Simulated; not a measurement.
# GaN (honeycomb monolayer): band gap by G0W0 on PBE

Wanted: the fundamental gap of GaN (honeycomb monolayer) with a many-body correction, and what it costs.

Main program and level: unnamed code; PBE, then G0W0 on it, plane waves, PAW.

This is a report of a sequence of runs, with most program output left out.

## Step 1: The structure

The cell holds 2 atoms: 1 Ga and 1 N. Its edges and angles: a = 3.212 Å, b = 3.212 Å, c = 23.200 Å, α = 90.0°, β = 90.0°, γ = 120.0°. Vacuum lies along c.

The structure was relaxed with PBE. The runs that relaxed it are not among those shown. The Coulomb interaction is cut off across the vacuum.

## Step 2: The PBE band structure

Levels along a band path, at the cheap level, show where the edges lie and whether the meshes to come will hold them.

This step: DFT, PBE, plane waves, PAW; PAW set soft_1.

The input, input.yaml:

```yaml
crystal:
  lattice:
    - [3.2121602344, 0.0, 0.0]
    - [-1.6060801172, 2.781812364, 0.0]
    - [0.0, 0.0, 23.2]
  atoms:
    - { symbol: Ga, position: [0.3333333333, 0.6666666667, 0.4999998985] }
    - { symbol: "N", position: [0.6666666667, 0.3333333333, 0.5000001015] }
  periodic: [true, true, false]
kpoints:
  mp_grid: { grid: [9, 9, 1] }
  band_path:
    path:
      - [0, 0, 0]
      - [0.5, 0, 0]
      - [0.3333333333333, 0.3333333333333, 0]
      - [0, 0, 0]
    npoints: 10
hamiltonian:
  xc: pbe
  pseudopotentials: { kind: paw, paw: { folder: soft_1 } }
scf:
  occupations: { method: fermi_dirac, width: 0.02 }
  n_extra_bands: 4
output:
  eigenvalues: true
  write_density: true
  write_potential: true
  elf: true
  volumetric_format: npy
```

Run with:

```console
> dft run input.yaml --threads 3 --pin off --max-ram 92160MiB --backend cuda --events-out ev --progress --plain --runs-dir out --devices 1 --max-vram 13GiB
```

Wall time 8.6 s (1 × NVIDIA H100 80GB HBM3 (shared by 6 runs) with 3 threads of AMD EPYC 7R13 (Zen 3), shared host); peak memory 0.93 GiB.

Numbers from this step:

```
filled bands                    : 9
gap                             : 2.155 eV
valence top at                  : K
conduction bottom at            : Γ
least direct gap                : 2.454 eV
cell height                     : 23.2 Å
thickness between outer atoms   : 1.78e-15 Å
ionisation potential (top face) : 5.294 eV
electron affinity (top face)    : 3.138 eV
```

The gap is indirect, with the least direct gap 0.30 eV higher.

Electronic bands along the path, in eV, zero at the top of the highest nominally filled band:

```tsv
point	band 6	band 7	band 8	band 9	band 10	band 11	band 12	band 13
Γ	-12.46	-2.57	-0.30	-0.30	2.16	4.77	5.15	5.92
halfway	-12.09	-3.51	-1.66	-1.26	4.16	5.35	6.45	6.84
M	-11.29	-6.07	-2.08	-0.34	4.77	5.23	8.25	9.23
halfway	-11.13	-5.86	-3.15	-0.19	4.92	6.41	8.51	9.23
K	-10.93	-5.55	-4.24	0.00	5.07	7.38	8.87	9.34
halfway	-11.95	-3.89	-1.92	-1.39	4.75	5.40	6.95	7.15
Γ	-12.46	-2.57	-0.30	-0.30	2.16	4.77	5.15	5.92
```

Electrostatic potential energy in the ca plane at fractional y = 0.333, with atoms of N within 0.2 Å of it. With pseudopotentials it is smooth inside the atoms' cores, unlike the true potential.

Values in eV, 5 rows by 16 columns, each cell a mean:
```
  0   0   0   0   0   0   0  -5 -10   0   0   0   0   0   0   0
  0   0   0   0   0   0   0  -9 -15   0   0   0   0   0   0   0
  0   0   0   0   0   0   0  -5 -10   0   0   0   0   0   0   0
  0   0   0   0   0   0  -1  -6  -9  -2   0   0   0   0   0   0
  0   0   0   0   0   0  -1  -6 -10  -2   0   0   0   0   0   0
```
Columns run along c (16.0 Å, from fractional 0.16 to 0.84 of the cell; values clipped at the 3rd and 97th percentile), rows up along a (3.2 Å). Atoms in or near the plane, at fractional coordinates: N at (0.50, 0.67).

Valence density in the ca plane at fractional y = 0.333, with atoms of N within 0.2 Å of it. It is the smooth field of the valence electrons, not physical close to the nuclei.

Ten steps, logarithmic in the rise over the least value, from '0' (0.0 e/Å³) to '9' (3.4 e/Å³), each cell a mean:
```
00000000000000000013567653100000000000000000
00000000000000000014689864200000000000000000
00000000000000000024799974200000000000000000
00000000000000000013689864200000000000000000
00000000000000000013467653100000000000000000
00000000000000000012355542100000000000000000
00000000000000000012345432100000000000000000
00000000000000000012355542100000000000000000
```
Columns run along c (16.0 Å, from fractional 0.16 to 0.84 of the cell), rows up along a (3.2 Å). Atoms in or near the plane, at fractional coordinates: N at (0.50, 0.67).

## Step 3: G0W0 on the 9×9×1 mesh

Now the one-shot GW correction: screening in the RPA, then the self-energy of the levels asked for. This step takes PAW set soft_1 files.

This step: G0W0 on PBE, plane waves, PAW; PAW set soft_1.

input.yaml, the sections that differ from step 2:

```yaml
kpoints:
  mp_grid: { grid: [9, 9, 1] }
scf:
  occupations: { method: fixed }
  convergence: { dr2_threshold: 1.0e-10 }
gw:
  n_empty_bands: 543
  ecut_chi: 110.0
  qp_bands: [v2, c2]
  qp_kpoints: band_edges
  screening: { model: contour_deformation }
# crystal, hamiltonian: as in step 2
# output: removed
```

Wall time 31 s (1 × NVIDIA H100 80GB HBM3 (shared by 6 runs) with 3 threads); peak memory 2.3 GiB; 52 s of CPU time.

This step gave:

* bands summed: 552
* plane waves in the screening matrix: 549
* q-points in the mesh: 81
* G0W0 gap on the mesh: 4.248 eV
* k of the valence top: 0.3333, 0.3333, 0
* k of the conduction bottom: 0, 0, 0
* starting gap on the mesh: 2.156 eV
* Z at the valence top: 0.7359
* Z at the conduction bottom: 0.8112
* least direct G0W0 gap on the computed points: 4.551 eV

The gap on the mesh goes from 2.16 eV to 4.25 eV, a correction of +2.09 eV. Between the two edge states, bare exchange in place of the xc potential would open the gap by 7.77 eV, and correlation takes back 5.68 eV.

Limits: finite bands, cutoff and mesh; coarse mesh for a sheet; no spin-orbit coupling. v1 is the top filled band, c1 the lowest empty one. Levels before and after the correction, in eV, zero at the valence-band top of each column:

```tsv
	conduction bottom	valence top
Kohn-Sham	2.16	0.00
G0W0	4.25	0.00
```

```tsv
	level	occupation	energy (eV)
Kohn-Sham	Γ v2-v1	2	-0.299
Kohn-Sham	Γ c1	0	2.155
Kohn-Sham	Γ c2	0	4.770
Kohn-Sham	(0.333 0.333 0) v2	2	-4.240
Kohn-Sham	(0.333 0.333 0) v1	2	0.000
Kohn-Sham	(0.333 0.333 0) c1	0	5.068
Kohn-Sham	(0.333 0.333 0) c2	0	7.381
G0W0	Γ v2-v1	2	-0.303
G0W0	Γ c1	0	4.248
G0W0	Γ c2	0	6.388
G0W0	(0.333 0.333 0) v2	2	-4.366
G0W0	(0.333 0.333 0) v1	2	0.000
G0W0	(0.333 0.333 0) c1	0	7.043
G0W0	(0.333 0.333 0) c2	0	9.775
```

How the two edges are built up, in eV (the quasiparticle level is the starting level plus Σx plus Σc less Vxc):

```tsv
run	edge	start	Σx	Σc	Vxc	Z	QP
G0W0	valence top	-5.29	-21.08	2.89	-17.09	0.74	-6.39
G0W0	conduction bottom	-3.14	-8.74	-2.79	-12.52	0.81	-2.14
```

## Step 4: Spin-orbit coupling

The many-body steps leave out spin-orbit coupling, so its effect is taken from a two-component run, with twice the bands.

This step: DFT, PBE with spin-orbit coupling, plane waves, PAW; PAW set soft_1.

The input, input.yaml:

```yaml
crystal:
  lattice:
    - [3.2121602344, 0.0, 0.0]
    - [-1.6060801172, 2.781812364, 0.0]
    - [0.0, 0.0, 23.2]
  atoms:
    - { symbol: Ga, position: [0.3333333333, 0.6666666667, 0.4999998985] }
    - { symbol: "N", position: [0.6666666667, 0.3333333333, 0.5000001015] }
  periodic: [true, true, false]
kpoints:
  mp_grid: { grid: [9, 9, 1] }
  band_path:
    path:
      - [0, 0, 0]
      - [0.5, 0, 0]
      - [0.3333333333333, 0.3333333333333, 0]
      - [0, 0, 0]
    npoints: 10
hamiltonian:
  xc: pbe
  pseudopotentials: { kind: paw_fr, paw: { folder: soft_1 } }
scf:
  occupations: { method: fixed }
  n_extra_bands: 8
magnetization:
  noncollinear: true
  spin_orbit: true
output:
  eigenvalues: true
```

Run time: 9.2 s. Hardware: 1 × NVIDIA H100 80GB HBM3 (shared by 6 runs) with 3 threads; peak memory 1 GiB; 6.7 s of CPU time.

This step gave:

| Item | Value |
| --- | --- |
| filled bands | 18 |
| gap | 2.152 eV |
| valence top at | K |
| conduction bottom at | Γ |
| least direct gap | 2.449 eV |
| cell height | 23.2 Å |
| thickness between outer atoms | 1.78e-15 Å |
| ionisation potential (top face) | 5.290 eV |
| electron affinity (top face) | 3.138 eV |

The gap is that of PBE.

With spin-orbit coupling the PBE gap goes from 2.155 eV to 2.152 eV, a change of −0.003 eV, read at the same corners and edge points and on the mesh. Added to the G0W0 gap, 4.248 eV, it gives 4.245 eV.

## Step 5: What came out

- PBE gap: 2.16 eV, indirect
- G0W0 gap on the mesh: 4.25 eV, from k = (0.333, 0.333, 0.000) to k = Γ
- with the spin-orbit change: 4.24 eV
- GW settings: 9×9×1 mesh, 543 empty bands, screening to 110 eV, PAW set soft_1 files
- known limits: not at the basis limit; coarse mesh for a sheet

G0W0 changes the gap by +2.09 eV, from 2.16 eV to 4.25 eV on the mesh: the valence edge shifts by −1.10 eV and the conduction edge by +1.00 eV on the run's own scale; in a sheet such absolute shifts are far from their band limit. Z is 0.74 and 0.81 at the edges, as usual for well-defined quasiparticles. The GW step took 31 s, about 3.6 times the 8.6 s of the PBE step. The run is at finite bands, cutoff and mesh; with a second rung (552 bands and 110 eV gave 4.25 eV, 1006 bands and 165 eV 4.30 eV), a line in one over the bands estimates the limit at 4.36 eV on this mesh. The mesh in the plane is coarse for a sheet; gap and any exciton binding can still move on denser ones.

[Paths, hosts, dates, memory and timing lines, banners, echoed tables and standing remarks are left out of the program output.]

[Logs are printed without paths, hosts, clocks, repeated set-up lines and the standing remarks that a program may print on its own settings, such as how far it seeks lower states.]

[Runs of the session that timed out or met a known fault of the program may be left out.]

[Cells called generated may have been cut or substituted from an entry of the Crystallography Open Database or the Materials Project.]

[Hosts, paths, dates, database ids (printed as entryN), source tags and the programs' standing remarks are cut or masked in the printed files.]
